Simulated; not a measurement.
# Band gap of GeH/GeH (chair bilayer) from density functionals to GW

What gap does each level of theory give for GeH/GeH (chair bilayer), and in what time?

Main program and level: unnamed code; density functionals, hybrids and G0W0, plane waves, PAW.

## 1. Starting point

The cell holds 8 atoms: 4 Ge and 4 H. Cell: a = 3.998 Å, b = 3.998 Å, c = 40.000 Å, α = 90.0°, β = 90.0°, γ = 120.0°. Regions: layer 1 (GeH), 4 atoms (2 Ge and 2 H); layer 2 (GeH), 4 atoms (2 Ge and 2 H). Vacuum lies along c.

The structure was relaxed with PBEsol-D3(BJ). The runs that relaxed it are not among those shown. The Coulomb interaction is cut off across the vacuum.

The logs state that the PAW files were generated under PBE.

## 2. PBEsol on the 6×6×1 mesh

Levels along a band path and on the mesh show where this functional puts the band edges.

This step: DFT, PBEsol, plane waves, PAW; PAW set soft_1.

input.yaml

```yaml
crystal:
  lattice:
    - [3.998435107, 0.0, 0.0]
    - [-1.9992175535, 3.462746378, 0.0]
    - [0.0, 0.0, 40.0]
  atoms:
    - { symbol: Ge, position: [0.3333333333, 0.6666666667, 0.4520411675] }
    - { symbol: Ge, position: [0.6666666667, 0.3333333333, 0.4337475179] }
    - { symbol: H, position: [0.3333333333, 0.6666666667, 0.4906471677] }
    - { symbol: H, position: [0.6666666667, 0.3333333333, 0.3950850362] }
    - { symbol: Ge, position: [0.3333333333, 0.6666666667, 0.5662524821] }
    - { symbol: Ge, position: [0.6666666667, 0.3333333333, 0.5479588325] }
    - { symbol: H, position: [0.3333333333, 0.6666666667, 0.6049149638] }
    - { symbol: H, position: [0.6666666667, 0.3333333333, 0.5093528323] }
  periodic: [true, true, false]
kpoints:
  mp_grid: { grid: [6, 6, 1] }
  band_path:
    path:
      - [0, 0, 0]
      - [0.5, 0, 0]
      - [0.3333333333333, 0.3333333333333, 0]
      - [0, 0, 0]
    npoints: 10
hamiltonian:
  xc: pbesol
  pseudopotentials: { kind: paw, paw: { folder: soft_1 }, xc_functional: pbe }
scf:
  occupations: { method: fermi_dirac, width: 0.02 }
  n_extra_bands: 6
output:
  eigenvalues: true
  write_density: true
  write_potential: true
  elf: true
  volumetric_format: npy
```

The run is started by

```console
dft run input.yaml --threads 4 --pin off --max-ram 17510MiB --backend cpu --events-out ev --progress --plain --runs-dir out
```

Numbers of over 12 decimals in the logs are rounded to 6 here.

Output:

```text
scf.n_extra_bands = 6 over 30 filled bands (N_el = 60.0): the run solves 36 bands
Engine: dft, aarch64-unknown-linux-gnu
Pseudopotentials: kind: paw
Pseudopotential: Ge, paw, valence charge 14, recommended cutoff 420 eV (normal), soft_1/Ge.paw
Pseudopotential: H, paw, valence charge 1, recommended cutoff 420 eV (normal), soft_1/H.paw
Functional definition: PBEsol
  exchange = pbesol_x
  correlation = pbesol_c
Crystal: 8 atoms, lattice volume = 553.823 Å³
Basis set: ecut = 420 eV, 10909 PW (Γ)
Bands: 36, of which v1, the nominal top of the filled ones, is band 30 counted from 1 (29 counted from 0)
Symmetry: 12 space group operations
Space group: P-3m1 (ITA 164), of the structure as read, at distance tolerance 8.2e-5 Å
k-points: 7 of 36
Non-local potential: Ge, projectors of the file, l = 0: 2, l = 1: 2, l = 2: 3, l = 3: 1
Non-local potential: H, projectors of the file, l = 0: 2, l = 1: 1
PAW form: soft (Blöchl's): semilocal exchange-correlation on the pseudo side does not see the compensation charge
PAW frozen core: Ge, regenerated for the run's functional, and the local potential with it (the file was generated under x = pbe(κ = 0.804, μ = 0.219515), c = pbe(β = 0.066725))
PAW one-centre angular grid: Ge, 590 points (default); XC on 64 Gauss nodes
PAW one-centre angular grid: H, 110 points (default); XC on 64 Gauss nodes
Initial density: superposition of atomic densities (neutral atoms: chi_scale 0, normalization atom)
Initial wavefunctions: pseudopotential atomic-orbital guess
Functional: x = pbesol(κ = 0.804, μ = 0.123457), c = pbesol(β = 0.046)
SCF iter   1: F=—  HF=-17076.503234 eV  |F-HF|=—  |Δ(HF+E_count)|=         —  Δρ=2.63e-2  dr2=3.21e0  ethr=3.10e-3  ⟨swp⟩=11.0  Hψ=1323  notcnv=0
preconditioner: auto → Resta (q_TF=auto, 1.884 Å⁻¹)  ε∞=1.6  [insulator: Δε(μ)=1.161 eV  Ē_g=9.237 eV  σ=0.020 eV  W_gap=1.00  n_scr=64 (ndim 8)  ℏωp=7.1 eV  f_vac=0.736  D(μ)=0.00/eV (n_scr^D=0)  ε∞_Penn≈1.6  vacuum switching on, ρ_ref=6.2e-3 e/Å³]
SCF iter   2: F=—  HF=-17075.746285 eV  |F-HF|=—  |Δ(HF+E_count)|=   7.57e-1  Δρ=1.16e-2  dr2=6.57e-1  ethr=3.10e-3  ⟨swp⟩=3.0  Hψ=402  notcnv=0  defer=11
SCF iter   3: F=—  HF=-17075.607174 eV  |F-HF|=—  |Δ(HF+E_count)|=   1.39e-1  Δρ=2.30e-3  dr2=1.55e-1  ethr=1.10e-3  ⟨swp⟩=3.6  Hψ=400  notcnv=0  defer=11
SCF iter   4: F=—  HF=-17075.579942 eV  |F-HF|=—  |Δ(HF+E_count)|=   2.72e-2  Δρ=9.34e-4  dr2=9.46e-3  ethr=2.58e-4  ⟨swp⟩=4.6  Hψ=409  notcnv=0  defer=11
SCF iter   5: F=—  HF=-17075.580485 eV  |F-HF|=—  |Δ(HF+E_count)|=   5.43e-4  Δρ=3.17e-4  dr2=4.28e-4  ethr=1.58e-5  ⟨swp⟩=3.1  Hψ=424  notcnv=0  defer=11
SCF iter   6: F=—  HF=-17075.581059 eV  |F-HF|=—  |Δ(HF+E_count)|=   5.73e-4  Δρ=5.11e-5  dr2=1.51e-5  ethr=7.14e-7  ⟨swp⟩=3.0  Hψ=500  notcnv=0  defer=11
SCF iter   7: F=—  HF=-17075.581095 eV  |F-HF|=—  |Δ(HF+E_count)|=   3.67e-5  Δρ=1.49e-5  dr2=1.33e-6  ethr=2.52e-8  ⟨swp⟩=2.4  Hψ=469  notcnv=0  defer=11
SCF iter   8: F=—  HF=-17075.581097 eV  |F-HF|=—  |Δ(HF+E_count)|=   2.07e-6  Δρ=4.36e-6  dr2=1.02e-7  ethr=2.21e-9  ⟨swp⟩=2.9  Hψ=494  notcnv=0  defer=11
SCF iter   9: F=-17075.581098 eV  HF=-17075.581098 eV  |F-HF|=1.62e-9  |Δ(HF+E_count)|=   3.28e-7  Δρ=1.23e-6  dr2=9.25e-9  ethr=1.67e-10  ⟨swp⟩=15.1  Hψ=1197  notcnv=0
SCF 1 converged in 9 iterations: F = -17075.581098 eV  dr2 = 9.25e-9
[...]
NSCF: frozen V_eff on 31 k-points
WARN: The output density's exchange-correlation potential varies sharply where the density is thin. Do not read a vacuum level from v_tot or v_xc, or from such a field of the output density. On a cell that repeats whose density bears no net charge and no dipole along the vacuum's axis use v_es (v_loc + v_h of the components); under efield.dipole_correction with no amplitude use v_es + v_field, which holds any externa [...]
SCF converged after 9 iterations
Free energy (F): -17075.581098 eV
Harris-Foulkes:  -17075.581098 eV  (|F-HF|=1.62e-9)
Internal energy: -17075.581098 eV  (E = F + TS)
E sigma→0 (E₀):  -17075.581098 eV
Fermi energy:    -4.263639 eV
--- Per-component energies (eV) ---
  E_band       = -1346.298835
  E_kinetic    = 423.028710
  E_local      = -180569.984180  (includes V_loc(G=0)·N_el)
  E_nonlocal   = 884.069104
  E_hartree    = 89698.847739
  E_xc         = -317.310974
  E_vxc        = -303.562640  (∫ρ·V_xc dr)
  E_paw        = -7896.252835  (= ΣΔE_a)
  E_vpaw       = -1177.550695  (= ΣTr[D̂ρ^β])
  E_aug_tail   = -0.003546  (compensation charges beyond the density's cutoff)
  E_ewald      = 80698.353133
  E_core_change = 3.671751  (= ΣΔE_core)
  E_smearing   = -0.000000  (= −TS)
  E_closure    = 0.000000  (closes the sum)
  Σ components = -17075.581098   (vs F -17075.581098, Δ=0.00e0)
--- Band table (eV; the first three rows and the last of 7) ---
  k-point 0: bands = [... 26 lower, -4.9132, -4.9132, -4.8228, -4.8228, -3.7185, -3.4422, -1.0753 (-1.0753°), -0.7330, ... 2 higher]
  k-point 1: bands = [... 26 lower, -6.9195, -6.3598, -5.4642, -5.3655, -2.4459, -2.2617, -1.1372 (-1.1372°), -0.6071 (-0.6071°), ... 2 higher]
  k-point 2: bands = [... 26 lower, -7.4837, -7.2334, -6.2175, -6.1126, -2.9602, -2.6126, -1.1328, -0.5833 (-0.5833°), ... 2 higher]
  k-point 6: bands = [... 26 lower, -8.3676, -8.2257, -7.5710, -7.5710, -1.3532, -0.9189, -0.9189, -0.0070, ... 2 higher]
  ° read free of the cell's end (the report's vacuum.weakly_bound_levels)
```

The job ended after 7.6 s (4 threads of Arm Neoverse V1, shared host; peak memory 0.93 GiB).

Numbers from this step:

```
filled bands                    : 30
gap                             : 1.104 eV
valence top at                  : Γ
conduction bottom at            : Γ
least direct gap                : 1.104 eV
cell height                     : 40.00 Å
thickness between outer atoms   : 8.393 Å
ionisation potential (top face) : 4.823 eV
electron affinity (top face)    : 3.719 eV
```

Over mesh and path the gap is 1.104 eV, direct, at k = Γ. The program's warnings for this run: xc potential rough in thin density.

## 3. PBEsol+SOC on the 6×6×1 mesh

This run has two-component orbitals with spin-orbit coupling.

This step: DFT, PBEsol with spin-orbit coupling, plane waves, PAW; PAW set soft_1.

input.yaml: that of step 2 with these lines changed.

```diff
@@ -18,19 +18,14 @@
   band_path:
-    path:
-      - [0, 0, 0]
-      - [0.5, 0, 0]
-      - [0.3333333333333, 0.3333333333333, 0]
-      - [0, 0, 0]
-    npoints: 10
+    path: [[0.0, 0.0, 0.0], [0.5, 0.0, 0.0], [0.3333333333, 0.3333333333, 0.0]]
+    npoints: 1
 hamiltonian:
   xc: pbesol
-  pseudopotentials: { kind: paw, paw: { folder: soft_1 }, xc_functional: pbe }
+  pseudopotentials: { kind: paw_fr, paw: { folder: soft_1 }, xc_functional: pbe }
 scf:
   occupations: { method: fermi_dirac, width: 0.02 }
-  n_extra_bands: 6
+  n_extra_bands: 12
+magnetization:
+  noncollinear: true
+  spin_orbit: true
 output:
   eigenvalues: true
-  write_density: true
-  write_potential: true
-  elf: true
-  volumetric_format: npy
```

Output:

```text
[...]
non-collinear run that drives no moment, with spin-orbit: no starting moment large enough to seed its density (crystal.atoms[].spin), no starting occupations that ask for one, no magnetisation constraint and no magnetic field, so the semilocal B_xc is pinned to zero
Crystal: 8 atoms, lattice volume = 553.823 Å³
Basis set: ecut = 420 eV, 10909 PW (Γ)
Bands: 72, of which v1, the nominal top of the filled ones, is band 60 counted from 1 (59 counted from 0)
Symmetry: 12 space group operations + 12 with time reversal
[...]
k-points: 7 of 36
Projection manifold: j_resolved (fully-relativistic pseudo-atomic orbitals)
[...]
SCF iter   1: F=—  HF=-17076.877510 eV  |F-HF|=—  |Δ(HF+E_count)|=         —  Δρ=2.63e-2  dr2=3.19e0  dr2_m=0.00e0 (ungated)  ethr=3.10e-3  |M|=0.00e0 ∫|m|=0.00e0 μB  |m|>n=0.0e0 m-floor=0.0e0 τ_xc=0.0e0  β_m=0.30  ⟨swp⟩=10.1  Hψ=1435  notcnv=0
[...]
site 4: m = (+0.0000, +0.0000, +0.0000) μB, |m| = 0.0000 μB  (R = 0.64 Å)
  site 5: m = (+0.0000, +0.0000, +0.0000) μB, |m| = 0.0000 μB  (R = 0.64 Å)
  site 6: m = (+0.0000, +0.0000, +0.0000) μB, |m| = 0.0000 μB  (R = 0.64 Å)
  site 7: m = (+0.0000, +0.0000, +0.0000) μB, |m| = 0.0000 μB  (R = 0.64 Å)
Free energy (F): -17075.957750 eV
[...]
Internal energy: -17075.957750 eV  (E = F + TS)
E sigma→0 (E₀):  -17075.957750 eV
Fermi energy:    -4.220636 eV
[...]
--- Band table (eV; the first three rows and the last of 7) ---
  k-point 0: bands = [... 56 lower, -4.8170, -4.8170, -4.7247, -4.7247, -3.7168, -3.7168, -3.4420, -3.4420, ... 8 higher]
  k-point 1: bands = [... 56 lower, -5.4618, -5.4618, -5.3630, -5.3630, -2.4464, -2.4464, -2.2618, -2.2618, ... 8 higher]
  k-point 2: bands = [... 56 lower, -6.2155, -6.2155, -6.1111, -6.1111, -2.9592, -2.9592, -2.6117, -2.6117, ... 8 higher]
  k-point 6: bands = [... 56 lower, -7.5838, -7.5838, -7.5561, -7.5561, -1.3524, -1.3524, -0.9272, -0.9272, ... 8 higher]
  ° read free of the cell's end (the report's vacuum.weakly_bound_levels)
[key lines of the parts left out:]
SCF converged after 9 iterations
Magnetization: |M| = 0.0000 μB,  M = (+0.0000, +0.0000, +0.0000) μB
```

It took 29 s on 4 threads; peak memory 2.4 GiB.

Numbers from this step:

```
gap                             : 1.008 eV
valence top at                  : Γ
conduction bottom at            : Γ
least direct gap                : 1.008 eV
cell height                     : 40.00 Å
thickness between outer atoms   : 8.393 Å
ionisation potential (top face) : 4.725 eV
electron affinity (top face)    : 3.717 eV
```

Over mesh and listed points the gap is 1.008 eV, direct, at k = Γ. PBEsol+SOC against PBEsol: 1.008 − 1.104 = −0.096 eV, with the same mesh, set of files (read in its fully relativistic form for the spin-orbit run) and cutoff, and both edges at the same k points. The spin-orbit run sees mesh and listed points alone, so its gap is an upper bound: the coupling can move an edge off these points, and the change over the zone, its sign included where it is small, is not known.

## 4. HSE06 on the 3×3×1 mesh

HSE06 mixes in a quarter of exact exchange at short range.

This step: DFT, HSE06, plane waves, PAW; PAW set soft_1.

input.yaml: that of step 3 with these lines changed.

```diff
@@ -16,3 +16,3 @@
 kpoints:
-  mp_grid: { grid: [6, 6, 1] }
+  mp_grid: { grid: [3, 3, 1] }
   band_path:
@@ -21,10 +21,7 @@
 hamiltonian:
-  xc: pbesol
-  pseudopotentials: { kind: paw_fr, paw: { folder: soft_1 }, xc_functional: pbe }
+  xc: hse06
+  pseudopotentials: { kind: paw, paw: { folder: soft_1 } }
 scf:
-  occupations: { method: fermi_dirac, width: 0.02 }
-  n_extra_bands: 12
-magnetization:
-  noncollinear: true
-  spin_orbit: true
+  occupations: { method: fixed }
+  n_extra_bands: 6
 output:
```

Output:

```text
[...]
davidson cushion auto → on  (no smearing: the cushion is to keep the highest requested band from converging to the state above it; pin scf.eigensolver.cushion to override)
Crystal: 8 atoms, lattice volume = 553.823 Å³
Basis set: ecut = 420 eV, 10909 PW (Γ)
Bands: 36, of which v1, the nominal top of the filled ones, is band 30 counted from 1 (29 counted from 0)
[... 1 set-up line as in the run before ...]
[...]
k-points: 3 of 9
[...]
Internal energy: -17245.554284 eV  (E = F + TS)
E sigma→0 (E₀):  -17245.554284 eV
Fermi energy:    -5.226180 eV
[...]
--- Band table (eV) ---
  k-point 0: bands = [... 26 lower, -5.3207, -5.3207, -5.2262, -5.2262, -3.1608, -2.9762, -0.8063, -0.4868, ... 2 higher]
  k-point 1: bands = [... 26 lower, -8.2632, -7.9477, -6.7078, -6.5998, -2.5042, -2.1429, -0.6520, -0.1558, ... 2 higher]
  k-point 2: bands = [... 26 lower, -8.9494, -8.8077, -8.3244, -8.3244, -0.8927, -0.3847, -0.3847, 0.4635, ... 2 higher]
  the weakly bound empty levels are not read free of the cell's end (exact_exchange)
[key lines of the parts left out:]
Free energy (F): -17245.554284 eV
```

The job ended after 72 s (4 threads; peak memory 3.9 GiB; 4.5 min of CPU time).

This step gave:

```
gap                             : 2.065 eV
valence top at                  : Γ
conduction bottom at            : Γ
least direct gap                : 2.065 eV
ionisation potential (top face) : 5.226 eV
electron affinity (top face)    : 3.161 eV
exact-exchange fraction         : 0.25
```

Over mesh and listed points the gap is 2.065 eV, direct, at k = Γ. HSE06 against PBEsol: 2.065 − 1.104 = +0.961 eV. The runs also differ in mesh (6×6×1 and 3×3×1), so how much of this comes from the functional alone is not known.

## 5. G0W0@PBEsol, 6×6×1 mesh, 512 empty bands, screening to 55 eV, PAW set soft_1 files

G0W0 replaces the xc potential by a self-energy built once from the orbitals of the start. Levels are corrected in the window of bands that the input names, at points of the mesh.

This step: G0W0 on PBEsol, plane waves, PAW; PAW set soft_1.

input.yaml: that of step 4 with these lines changed.

```diff
@@ -16,13 +16,14 @@
 kpoints:
-  mp_grid: { grid: [3, 3, 1] }
-  band_path:
-    path: [[0.0, 0.0, 0.0], [0.5, 0.0, 0.0], [0.3333333333, 0.3333333333, 0.0]]
-    npoints: 1
+  mp_grid: { grid: [6, 6, 1] }
 hamiltonian:
-  xc: hse06
-  pseudopotentials: { kind: paw, paw: { folder: soft_1 } }
+  xc: pbesol
+  pseudopotentials: { kind: paw, paw: { folder: soft_1 }, xc_functional: pbe }
 scf:
   occupations: { method: fixed }
-  n_extra_bands: 6
-output:
-  eigenvalues: true
+  convergence: { dr2_threshold: 1.0e-10 }
+gw:
+  n_empty_bands: 512
+  ecut_chi: 55.0
+  qp_bands: [v2, c2]
+  qp_kpoints: band_edges
+  screening: { model: contour_deformation }
```

Output:

```text
[...]
Crystal: 8 atoms, lattice volume = 553.823 Å³
Basis set: ecut = 420 eV, 10909 PW (Γ)
Bands: 38, of which v1, the nominal top of the filled ones, is band 30 counted from 1 (29 counted from 0)
[... 1 set-up line as in the run before ...]
[...]
k-points: 7 of 36
[...]
1    32     -2.2617    -9.0036    -3.4634   -13.0643  0.7189    -1.6324    -1.6644  root
[...]
3    29     -6.5095   -15.1286     1.6732   -13.0884  0.7017    -6.8865    -6.8764  root
     3    30     -6.4030   -15.2391     1.6441   -13.2379  0.7035    -6.7690    -6.7601  root
     3    31     -3.0403    -7.8978    -3.3458   -11.7155  0.7276    -2.5524    -2.5686  root
     3    32     -2.9389    -8.0696    -3.4149   -11.9886  0.7247    -2.4152    -2.4348  root
[key lines of the parts left out:]
SCF converged after 11 iterations
Free energy (F): -17075.581098 eV
Fermi energy:    -4.822879 eV
```

Run time: 5.3 min. Hardware: 4 threads; peak memory 4.4 GiB; 21 min of CPU time.

Numbers from this step:

```yaml
bands_summed: 542
plane_waves_in_the_screening_matrix: 559
g0w0_gap_over_the_corrected_points: 2.094 eV
k_of_the_valence_top: 0, 0, 0
k_of_the_conduction_bottom: 0, 0, 0
starting_gap_on_the_mesh: 1.104 eV
z_at_the_valence_top: 0.7185
z_at_the_conduction_bottom: 0.7276
least_direct_g0w0_gap_over_the_corrected_points: 2.094 eV
```

Over 4 of 7 irreducible mesh points the G0W0 gap is 2.094 eV, direct, at k = Γ. The PBEsol gap of this run on the mesh is 1.104 eV. The two states that bound the G0W0 gap lie that far apart at the start, so the correction of the gap is 2.094 − 1.104 = +0.990 eV.

## 6. All levels together

Each gap is the least one over the points named; times are wall times on shared hosts, not benchmarks. A G0W0 time includes the run's own self-consistent start. Runs with listed points see these and the mesh alone, so an edge that moves elsewhere is missed. Rows marked * are further runs, not shown as steps, whose inputs differ from the G0W0 step on the same start in the columns given; solver thresholds can differ too. Rows marked ? have an edge level that the program doubts.

```
        level   mesh       files, cutoff  bands summed, screening                          points  gap (eV)  valence top  conduction bottom  least direct gap (eV)     time
       PBEsol  6×6×1  soft_1 PAW, 420 eV                        -                   mesh and path     1.104            Γ                  Γ                  1.104    7.6 s
   PBEsol+SOC  6×6×1  soft_1 PAW, 420 eV                        -          mesh and listed points     1.008            Γ                  Γ                  1.008     29 s
        HSE06  3×3×1  soft_1 PAW, 420 eV                        -          mesh and listed points     2.065            Γ                  Γ                  2.065     72 s
G0W0@PBEsol*?  6×6×1  soft_1 PAW, 420 eV               236, 30 eV  4 of 7 irreducible mesh points     1.925            Γ                  Γ                  1.925     77 s
  G0W0@PBEsol  6×6×1  soft_1 PAW, 420 eV               542, 55 eV  4 of 7 irreducible mesh points     2.094            Γ                  Γ                  2.094  5.3 min
```

## 7. Outcome

| Item | Value |
| --- | --- |
| PBEsol, over mesh and path | 1.104 eV |
| PBEsol+SOC, over mesh and listed points | 1.008 eV |
| HSE06, over mesh and listed points | 2.065 eV |
| G0W0@PBEsol (542 bands, 6×6×1), over 4 of 7 irreducible mesh points | 2.094 eV |
| known limits | finite bands, screening cutoff and k mesh; no spin-orbit coupling in G0W0; screening cutoff under 40 eV in some runs |

In words: The rows run from 1.008 eV (PBEsol+SOC) to 2.094 eV (G0W0@PBEsol (542 bands, 6×6×1)). They differ in mesh, bands and screening cutoff of G0W0 and the points over which the gap was sought as well as in level, so only pairs that share these are like for like. PBEsol+SOC against PBEsol: 1.008 − 1.104 = −0.096 eV, with the same mesh, set of files (read in its fully relativistic form for the spin-orbit run) and cutoff, and both edges at the same k points. The spin-orbit run sees mesh and listed points alone, so its gap is an upper bound: the coupling can move an edge off these points, and the change over the zone, its sign included where it is small, is not known. G0W0@PBEsol (542 bands, 6×6×1) moves the gap of its own start on the mesh by 2.094 − 1.104 = +0.990 eV, between the same two levels. Both edges that PBEsol shows over mesh and path lie at k points where levels were corrected. Levels at other points were not corrected, so a lower G0W0 gap elsewhere in the zone is not ruled out. What spin-orbit coupling does to the G0W0 levels was not computed, so no sum with the G0W0 gap is formed. For G0W0@PBEsol: from 236 bands and 30 eV to 542 bands and 55 eV the gap moves by 2.094 − 1.925 = +0.169 eV; bands and screening cutoff rise together, so their parts are not told apart. Two runs can't test a law of convergence, so the limit is not known. The G0W0 runs are scalar-relativistic. No pair of G0W0 runs that differ in the mesh alone is shown (6×6×1 is a supercell whose nearest images lie 24 Å apart), so the error from the mesh is not known here. G0W0 is shown with one set of atomic data (soft_1 PAW), so the error from the files is not known here. A screening cutoff under 40 eV is crude: G0W0@PBEsol with 236 bands at 30 eV.

[Paths, hosts, dates, memory and timing lines, banners, echoed tables and standing remarks are left out of the program output.]

[Logs are printed without paths, hosts, clocks, repeated set-up lines and the standing remarks that a program may print on its own settings, such as how far it seeks lower states.]

[Runs of the session that timed out or met a known fault of the program may be left out.]

[Cells called generated may have been cut or substituted from an entry of the Crystallography Open Database or the Materials Project.]

[Hosts, paths, dates, database ids (printed as entryN), source tags and the programs' standing remarks are cut or masked in the printed files.]
